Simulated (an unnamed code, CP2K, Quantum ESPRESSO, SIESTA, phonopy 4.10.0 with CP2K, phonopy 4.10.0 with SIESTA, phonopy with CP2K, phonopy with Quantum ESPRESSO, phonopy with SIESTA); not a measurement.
# TaAl (Pm-3m): zone-centre modes from displaced atoms, part 2 of 2

Is this structure of TaAl (Pm-3m) stable at the zone centre, and do the programs agree?

Quantum ESPRESSO 7.5; DFT PBE, scalar-relativistic, plane waves, SSSP efficiency pseudopotentials (first level; the others are named where they enter).

So far, highest optical zone-centre mode (no LO-TO term) (cm⁻¹): step 5 (force constants by phonopy, Quantum ESPRESSO PBE (own cell)) 286.

The structure was built from a prototype and need not be the compound's stable phase.

**8. From forces to phonons, CP2K PBE DZVP-MOLOPT-SR-GTH (own cell)**

Level of this step: DFT PBE, Gaussian and plane waves, DZVP-MOLOPT-SR-GTH basis, GTH pseudopotentials (phonopy 4.10.0 with CP2K).

The input, phonons.py:

```python
import numpy as np
import phonopy

ph = phonopy.load('phonopy_disp.yaml', produce_fc=False, is_nac=False)
f = np.load('forces.npy')
ph.forces = f - f.mean(axis=1, keepdims=True)
ph.produce_force_constants()
ph.symmetrize_force_constants()
ph.run_qpoints([[0, 0, 0]])
print('THz', np.round(ph.qpoints.frequencies[0], 3))
ph.set_irreps([0, 0, 0], degeneracy_tolerance=0.05)
ph.show_irreps()
```

Command:

```console
python phonons.py
```

Log:

```text
THz [-0.     0.     0.     8.511  8.511  8.511]

-------------------------------
  Irreducible representations
-------------------------------
q-point: [0. 0. 0.]
Point group: m-3m
Point group at q-point: m-3m

Original rotation matrices:

     1         2         3         4         5         6
 --------  --------  --------  --------  --------  --------
  1  0  0  -1  0  0   0 -1  0   0  1  0  -1  0  0   1  0  0
  0  1  0   0 -1  0   1  0  0  -1  0  0   0 -1  0   0  1  0
  0  0  1   0  0 -1   0  0  1   0  0 -1   0  0  1   0  0 -1

     7         8         9        10        11        12
 --------  --------  --------  --------  --------  --------
  0  1  0   0 -1  0   1  0  0  -1  0  0   0 -1  0   0  1  0
 -1  0  0   1  0  0   0 -1  0   0  1  0  -1  0  0   1  0  0
  0  0  1   0  0 -1   0  0 -1   0  0  1   0  0 -1   0  0  1

    13        14        15        16        17        18
 --------  --------  --------  --------  --------  --------
 -1  0  0   1  0  0   0  1  0   0 -1  0   0  0  1   0  0 -1
  0  1  0   0 -1  0   1  0  0  -1  0  0   1  0  0  -1  0  0
  0  0 -1   0  0  1   0  0 -1   0  0  1   0  1  0   0 -1  0

    19        20        21        22        23        24
 --------  --------  --------  --------  --------  --------
  0  0  1   0  0 -1   0  0  1   0  0 -1   0  0  1   0  0 -1
  0 -1  0   0  1  0  -1  0  0   1  0  0   0  1  0   0 -1  0
  1  0  0  -1  0  0   0 -1  0   0  1  0  -1  0  0   1  0  0

    25        26        27        28        29        30
 --------  --------  --------  --------  --------  --------
  0  0 -1   0  0  1   0  0 -1   0  0  1   0  0 -1   0  0  1
  1  0  0  -1  0  0   0 -1  0   0  1  0  -1  0  0   1  0  0
  0 -1  0   0  1  0  -1  0  0   1  0  0   0  1  0   0 -1  0

    31        32        33        34        35        36
 --------  --------  --------  --------  --------  --------
  0  0 -1   0  0  1   0  1  0   0 -1  0   1  0  0  -1  0  0
[...]
37        38        39        40        41        42
 --------  --------  --------  --------  --------  --------
[...]
43        44        45        46        47        48
 --------  --------  --------  --------  --------  --------
[...]
Transformation matrix:

 1.000  0.000  0.000
 0.000  1.000  0.000
 0.000  0.000  1.000

Rotation matrices after transformation matrix:

     E         i        C4        S4       C4^2       sgh
 --------  --------  --------  --------  --------  --------
[...]
C4        S4       C4^2       sgh       C2        sgd
 --------  --------  --------  --------  --------  --------
[...]
C4^2       sgh       C2        sgd       C3        S6
 --------  --------  --------  --------  --------  --------
[...]
C2        sgd       C3        S6        C4        S4
 --------  --------  --------  --------  --------  --------
[...]
C3        S6        C2        sgd       C3        S6
 --------  --------  --------  --------  --------  --------
[...]
C4        S4        C3        S6        C4        S4
 --------  --------  --------  --------  --------  --------
[...]
0  1  0   0 -1  0   0  0  1   0  0 -1   0  0  1   0  0 -1
  1  0  0  -1  0  0   1  0  0  -1  0  0   0 -1  0   0  1  0

    C3        S6        C2        sgd       C3        S6
 --------  --------  --------  --------  --------  --------
  0 -1  0   0  1  0  -1  0  0   1  0  0   0 -1  0   0  1  0
  0  0  1   0  0 -1   0  0  1   0  0 -1   0  0 -1   0  0  1
 -1  0  0   1  0  0   0  1  0   0 -1  0   1  0  0  -1  0  0

    C2        sgd       C3        S6        C4        S4
 --------  --------  --------  --------  --------  --------
 -1  0  0   1  0  0   0  1  0   0 -1  0   1  0  0  -1  0  0
  0  0 -1   0  0  1   0  0 -1   0  0  1   0  0 -1   0  0  1
  0 -1  0   0  1  0  -1  0  0   1  0  0   0  1  0   0 -1  0

Character table:

  1 (  -0.000): T1u
    ( 3,   0.0) ( 3, 180.0) ( 1,   0.0) ( 1, 180.0) ( 1, 180.0) ( 1,   0.0)
    ( 1,   0.0) ( 1, 180.0) ( 1, 180.0) ( 1,   0.0) ( 1, 180.0) ( 1,   0.0)
    ( 1, 180.0) ( 1,   0.0) ( 1, 180.0) ( 1,   0.0) ( 0,   0.0) ( 0,   0.0)
    ( 1, 180.0) ( 1,   0.0) ( 0,   0.0) ( 0,   0.0) ( 1,   0.0) ( 1, 180.0)
    ( 0,   0.0) ( 0,   0.0) ( 1, 180.0) ( 1,   0.0) ( 0,   0.0) ( 0,   0.0)
    ( 1,   0.0) ( 1, 180.0) ( 0,   0.0) ( 0,   0.0) ( 1,   0.0) ( 1, 180.0)
    ( 0,   0.0) ( 0,   0.0) ( 1, 180.0) ( 1,   0.0) ( 0,   0.0) ( 0,   0.0)
    ( 1, 180.0) ( 1,   0.0) ( 0,   0.0) ( 0,   0.0) ( 1,   0.0) ( 1, 180.0)

  4 (   8.511): T1u
    ( 3,   0.0) ( 3, 180.0) ( 1,   0.0) ( 1, 180.0) ( 1, 180.0) ( 1,   0.0)
    ( 1,   0.0) ( 1, 180.0) ( 1, 180.0) ( 1,   0.0) ( 1, 180.0) ( 1,   0.0)
    ( 1, 180.0) ( 1,   0.0) ( 1, 180.0) ( 1,   0.0) ( 0,   0.0) ( 0,   0.0)
    ( 1, 180.0) ( 1,   0.0) ( 0,   0.0) ( 0,   0.0) ( 1,   0.0) ( 1, 180.0)
    ( 0,   0.0) ( 0,   0.0) ( 1, 180.0) ( 1,   0.0) ( 0,   0.0) ( 0,   0.0)
    ( 1,   0.0) ( 1, 180.0) ( 0,   0.0) ( 0,   0.0) ( 1,   0.0) ( 1, 180.0)
    ( 0,   0.0) ( 0,   0.0) ( 1, 180.0) ( 1,   0.0) ( 0,   0.0) ( 0,   0.0)
    ( 1, 180.0) ( 1,   0.0) ( 0,   0.0) ( 0,   0.0) ( 1,   0.0) ( 1, 180.0)
```

Worked out from the results:

```
highest optical zone-centre mode (no LO-TO term) : 283.9 cm⁻¹
lowest optical zone-centre mode                  : 283.9 cm⁻¹
```

No LO-TO term; unit eigenvectors of the mass-weighted matrix. The modes at Γ (shares of kinetic energy by element, %):

```tsv
mode	frequency (cm⁻¹)	symmetry	Al %	Ta %
1	0.0	T1u	13	87
2	0.0	T1u	13	87
3	0.0	T1u	13	87
4	283.9	T1u	87	13
5	283.9	T1u	87	13
6	283.9	T1u	87	13
```

The highest optical mode goes from 285.7 cm⁻¹ in the first level to 283.9 cm⁻¹, in a cell 0.2 % smaller.

**9. Side by side: Quantum ESPRESSO PBE SSSP efficiency 45 (own cell) and CP2K PBE DZVP-MOLOPT-SR-GTH 800 (own cell)**

Modes are matched by rank at each shared wavevector, so modes of unlike symmetry can be paired where their order differs.

Worked out from the results:

- root-mean-square difference: 1.76 cm⁻¹
- largest difference: 1.76 cm⁻¹

Mode numbers are those of the first run; the acoustic modes at Γ are left out. Frequencies side by side, by row:

```tsv
q (reciprocal lattice)	mode	Quantum ESPRESSO PBE SSSP efficiency 45 (own cell) (cm⁻¹)	CP2K PBE DZVP-MOLOPT-SR-GTH 800 (own cell) (cm⁻¹)
0 0 0	4	285.7	283.9
0 0 0	5	285.7	283.9
0 0 0	6	285.7	283.9
```

The largest difference on the solved modes is 1.76 cm⁻¹, 0.62 % of the first level's highest frequency.

**10. Relaxing the cell, SIESTA PBE DZP**

A level has its own equilibrium cell, which is sought here; levels that aren't relaxed below take the first one's cell. Strictly confined atomic orbitals (DZP) keep the basis small; forces then carry an error of the basis and a ripple from the real-space grid.

This step: DFT PBE, numerical atomic orbitals (DZP), PseudoDojo norm-conserving pseudopotentials converted to PSML (SIESTA 5.4.2).

The input, relax.py:

```python
import os
import numpy as np
from ase.io import read, write
from ase.units import Rydberg
from ase.calculators.siesta import Siesta
from ase.calculators.siesta.parameters import Species
from ase.constraints import FixSymmetry
from ase.optimize import BFGS
from ase.filters import FrechetCellFilter

def calculator(label):
    return Siesta(label='siesta', directory=label, command='mpirun -n 4 siesta < PREFIX.fdf > PREFIX.out', xc='PBE', basis_set='DZP',
                  energy_shift=0.002 * Rydberg, mesh_cutoff=800 * Rydberg, spin='non-polarized', pseudo_path=os.path.abspath('pseudo'), symlink_pseudos=True,
                  species=[Species(symbol=e, basis_set='DZP', pseudopotential=e + '.psml') for e in ['Al', 'Ta']],
                  fdf_arguments={'kgrid.MonkhorstPack': ['14 0 0 0.0', '0 14 0 0.0', '0 0 14 0.0'], 'SCF.DM.Tolerance': 1e-6, 'MaxSCFIterations': 200, 'SCF.MustConverge': True,
                                 'ElectronicTemperature': '0.1 eV', 'SCF.Mixer.Weight': 0.2, 'SCF.Mixer.History': 8, 'Diag.ParallelOverK': True,
                                 'Grid.CellSampling': ['0.5 0.5 0.0', '0.5 0.0 0.5', '0.0 0.5 0.5']})

atoms = read('POSCAR')
atoms.set_constraint(FixSymmetry(atoms, symprec=1e-3))
atoms.calc = calculator('relax')
opt = BFGS(FrechetCellFilter(atoms), trajectory='relax.traj')
if not opt.run(fmax=0.002, steps=80):
    raise RuntimeError('relaxation not converged')
print('cell', atoms.cell.cellpar().round(4), 'volume per atom', round(atoms.get_volume() / len(atoms), 4))
```

The input, POSCAR:

```
Al Ta
 1.0000000000000000
     3.2257056999999998    0.0000000000000000    0.0000000000000000
     0.0000000000000000    3.2257056999999998    0.0000000000000000
     0.0000000000000000    0.0000000000000000    3.2257056999999998
 Al  Ta 
   1   1
Direct
  0.0000000000000000  0.0000000000000000  0.0000000000000000
  0.5000000000000000  0.5000000000000000  0.5000000000000000
```

Command:

```console
python relax.py
```

Log:

```text
[clock times left out]
Step          Energy          fmax
BFGS:    0    -1834.153023        0.016373
BFGS:    1    -1834.153035        0.010368
BFGS:    2    -1834.153042        0.000348
cell [ 3.2247  3.2247  3.2247 90.     90.     90.    ] volume per atom 16.766
```

No atom moved by 0.005 Å in the relaxation.

Worked out from the results:

* volume per atom: 16.77 Å³

Its volume is 0.1 % below that of the first level.

**11. Displaced cells, SIESTA PBE DZP (own cell)**

The input, forces.py:

```python
import os
import numpy as np
from ase.io import read, write
from ase.units import Rydberg
from ase.calculators.siesta import Siesta
from ase.calculators.siesta.parameters import Species
from glob import glob

def calculator(label):
    return Siesta(label='siesta', directory=label, command='mpirun -n 4 siesta < PREFIX.fdf > PREFIX.out', xc='PBE', basis_set='DZP',
                  energy_shift=0.002 * Rydberg, mesh_cutoff=800 * Rydberg, spin='non-polarized', pseudo_path=os.path.abspath('pseudo'), symlink_pseudos=True,
                  species=[Species(symbol=e, basis_set='DZP', pseudopotential=e + '.psml') for e in ['Al', 'Ta']],
                  fdf_arguments={'kgrid.MonkhorstPack': ['14 0 0 0.0', '0 14 0 0.0', '0 0 14 0.0'], 'SCF.DM.Tolerance': 1e-6, 'MaxSCFIterations': 200, 'SCF.MustConverge': True,
                                 'ElectronicTemperature': '0.1 eV', 'SCF.Mixer.Weight': 0.2, 'SCF.Mixer.History': 8, 'Diag.ParallelOverK': True,
                                 'Grid.CellSampling': ['0.5 0.5 0.0', '0.5 0.0 0.5', '0.0 0.5 0.5']})

forces = []
for name in sorted(glob('POSCAR-*')):
    atoms = read(name, format='vasp')
    atoms.calc = calculator(name.replace('POSCAR', 'disp'))
    forces.append(atoms.get_forces())
    print(name, 'energy', round(atoms.get_potential_energy(), 6), 'eV  largest force', round(float(abs(forces[-1]).max()), 5), 'eV/A', flush=True)
np.save('forces.npy', np.array(forces))
```

The input, POSCAR:

```
Al Ta
 1.0000000000000000
     3.2246773000000002    0.0000000000000000    0.0000000000000000
     0.0000000000000000    3.2246773000000002    0.0000000000000000
     0.0000000000000000    0.0000000000000000    3.2246773000000002
 Al  Ta 
   1   1
Direct
  0.0000000000000000  0.0000000000000000  0.0000000000000000
  0.5000000000000000  0.5000000000000000  0.5000000000000000
```

The input, displace.py:

```python
import phonopy
from phonopy.interface.calculator import read_crystal_structure, write_supercells_with_displacements

cell, info = read_crystal_structure('POSCAR', interface_mode='vasp')
ph = phonopy.Phonopy(cell, supercell_matrix=[1, 1, 1], primitive_matrix='P')
ph.generate_displacements(distance=0.01)
write_supercells_with_displacements('vasp', ph.supercell, ph.supercells_with_displacements)
ph.save('phonopy_disp.yaml')
print(len(ph.supercells_with_displacements), 'displaced supercells of', len(ph.supercell), 'atoms')
```

Command:

```console
python displace.py
python forces.py
```

Log:

```text
POSCAR-001 energy -1834.091718 eV  largest force 0.07138 eV/A
POSCAR-002 energy -1834.091717 eV  largest force 0.07138 eV/A
```

Numbers from this step:

| Item | Value |
| --- | --- |
| net force left over, by displaced cell | 3.00e-5, 0 eV/Å |

The largest force component is 0.071 eV/Å.

**12. From forces to phonons, SIESTA PBE DZP (own cell)**

phonons.py is that of step 8.

Command:

```console
python phonons.py
```

Log:

```text
THz [0.    0.    0.    8.619 8.619 8.619]

-------------------------------
  Irreducible representations
-------------------------------
q-point: [0. 0. 0.]
Point group: m-3m
Point group at q-point: m-3m

Original rotation matrices:

     1         2         3         4         5         6
 --------  --------  --------  --------  --------  --------
  1  0  0  -1  0  0   0 -1  0   0  1  0  -1  0  0   1  0  0
  0  1  0   0 -1  0   1  0  0  -1  0  0   0 -1  0   0  1  0
  0  0  1   0  0 -1   0  0  1   0  0 -1   0  0  1   0  0 -1

     7         8         9        10        11        12
 --------  --------  --------  --------  --------  --------
[...]
13        14        15        16        17        18
 --------  --------  --------  --------  --------  --------
[...]
37        38        39        40        41        42
[...]
43        44        45        46        47        48
[...]
Transformation matrix:

 1.000  0.000  0.000
 0.000  1.000  0.000
 0.000  0.000  1.000

Rotation matrices after transformation matrix:

[...]
C4        S4       C4^2       sgh       C2        sgd
[...]
C4^2       sgh       C2        sgd       C3        S6
[...]
C2        sgd       C3        S6        C4        S4
[...]
C3        S6        C2        sgd       C3        S6
[...]
C4        S4        C3        S6        C4        S4
[...]
C3        S6        C2        sgd       C3        S6
 --------  --------  --------  --------  --------  --------
[...]
C2        sgd       C3        S6        C4        S4
 --------  --------  --------  --------  --------  --------
[...]
0  0 -1   0  0  1   0  0 -1   0  0  1   0  0 -1   0  0  1
  0 -1  0   0  1  0  -1  0  0   1  0  0   0  1  0   0 -1  0

Character table:

  1 (   0.000): T1u
    ( 3,   0.0) ( 3, 180.0) ( 1,   0.0) ( 1, 180.0) ( 1, 180.0) ( 1,   0.0)
    ( 1,   0.0) ( 1, 180.0) ( 1, 180.0) ( 1,   0.0) ( 1, 180.0) ( 1,   0.0)
    ( 1, 180.0) ( 1,   0.0) ( 1, 180.0) ( 1,   0.0) ( 0,   0.0) ( 0,   0.0)
[...]
4 (   8.619): T1u
[...]
( 0,   0.0) ( 0,   0.0) ( 1, 180.0) ( 1,   0.0) ( 0,   0.0) ( 0,   0.0)
    ( 1, 180.0) ( 1,   0.0) ( 0,   0.0) ( 0,   0.0) ( 1,   0.0) ( 1, 180.0)
```

Worked out from the results:

```yaml
highest_optical_zone_centre_mode_no_lo_to_term: 287.5 cm⁻¹
lowest_optical_zone_centre_mode: 287.5 cm⁻¹
```

No LO-TO term; unit eigenvectors of the mass-weighted matrix. Modes at Γ, with each element's share of the kinetic energy:

```tsv
mode	frequency (cm⁻¹)	symmetry	Al %	Ta %
1	0.0	T1u	13	87
2	0.0	T1u	13	87
3	0.0	T1u	13	87
4	287.5	T1u	87	13
5	287.5	T1u	87	13
6	287.5	T1u	87	13
```

The highest optical mode goes from 285.7 cm⁻¹ in the first level to 287.5 cm⁻¹, in a cell 0.1 % smaller.

**13. The two compared: Quantum ESPRESSO PBE SSSP efficiency 45 (own cell) and SIESTA PBE DZP (own cell)**

Modes are paired by rank here, not by symmetry.

Numbers from this step:

- root-mean-square difference: 1.83 cm⁻¹
- largest difference: 1.83 cm⁻¹

Mode numbers are those of the first run; the acoustic modes at Γ are left out. Frequencies side by side, by row:

```tsv
q (reciprocal lattice)	mode	Quantum ESPRESSO PBE SSSP efficiency 45 (own cell) (cm⁻¹)	SIESTA PBE DZP (own cell) (cm⁻¹)
0 0 0	4	285.7	287.5
0 0 0	5	285.7	287.5
0 0 0	6	285.7	287.5
```

The largest difference on the solved modes is 1.83 cm⁻¹, 0.64 % of the first level's highest frequency.

**14. The ladder**

Results are set side by side.

Optical modes at the zone centre, no LO-TO term. Levels:

```tsv
level	volume (Å³/atom)	highest (cm⁻¹)	median (cm⁻¹)	lowest optical (cm⁻¹)	imaginary modes
Quantum ESPRESSO PBE SSSP efficiency 45 (own cell)	16.78	285.7	285.7	285.7	0
CP2K PBE DZVP-MOLOPT-SR-GTH 800 (own cell)	16.75	283.9	283.9	283.9	0
SIESTA PBE DZP (own cell)	16.77	287.5	287.5	287.5	0
```

The highest mode spans 283.9 to 287.5 cm⁻¹ over the rows.

**15. Outcome**

| Property | Result |
| --- | --- |
| space group after relaxation | Pm-3m |
| highest and lowest optical mode, Quantum ESPRESSO PBE SSSP efficiency 45 (own cell) | 286 and 286 cm⁻¹ |
| highest and lowest optical mode, CP2K PBE DZVP-MOLOPT-SR-GTH 800 (own cell) | 284 and 284 cm⁻¹ |
| highest and lowest optical mode, SIESTA PBE DZP (own cell) | 288 and 288 cm⁻¹ |
| highest optical zone-centre mode (no LO-TO term) (first level) | 285.7 cm⁻¹ |

With Quantum ESPRESSO PBE the optical modes of TaAl at the zone centre lie at 286 cm⁻¹, so it is stable at Γ. Each in its own relaxed cell, CP2K PBE DZVP-MOLOPT-SR-GTH 800 misses Quantum ESPRESSO PBE SSSP efficiency 45 by 0.62 %, and SIESTA PBE DZP, the farthest, misses it by 0.64 % of its highest frequency (root mean square). CP2K PBE DZVP-MOLOPT-SR-GTH 800 (own cell) and SIESTA PBE DZP (own cell) stand 1.3 % apart by the same measure. Where modes are paired by rank, a crossing of modes can hide larger changes than these shares show. No row of the table has an imaginary mode at the zone centre; other wavevectors were not solved. These are harmonic frequencies at zero temperature: anharmonic shifts and linewidths and thermal expansion are left out. Spin-orbit coupling is left out, which can matter for the heavy elements here. In a metal the frequencies hang on the k mesh and the smearing, most of all near Kohn anomalies. The structure is a hypothetical one, built on a prototype. The electrons are smeared by 0.0999611 and 0.1 eV in the forces, which acts like an electron temperature; in a metal or semimetal, modes can move by several per cent with it and with the k mesh.

[Host names and launcher messages were left out of these logs when they were recorded.]

[Logs are printed without paths, hosts, clocks, repeated set-up lines and the standing remarks that a program may print on its own settings, such as how far it seeks lower states.]

[Hosts, paths, dates, database ids (printed as entryN), source tags and the programs' standing remarks are cut or masked in the printed files.]
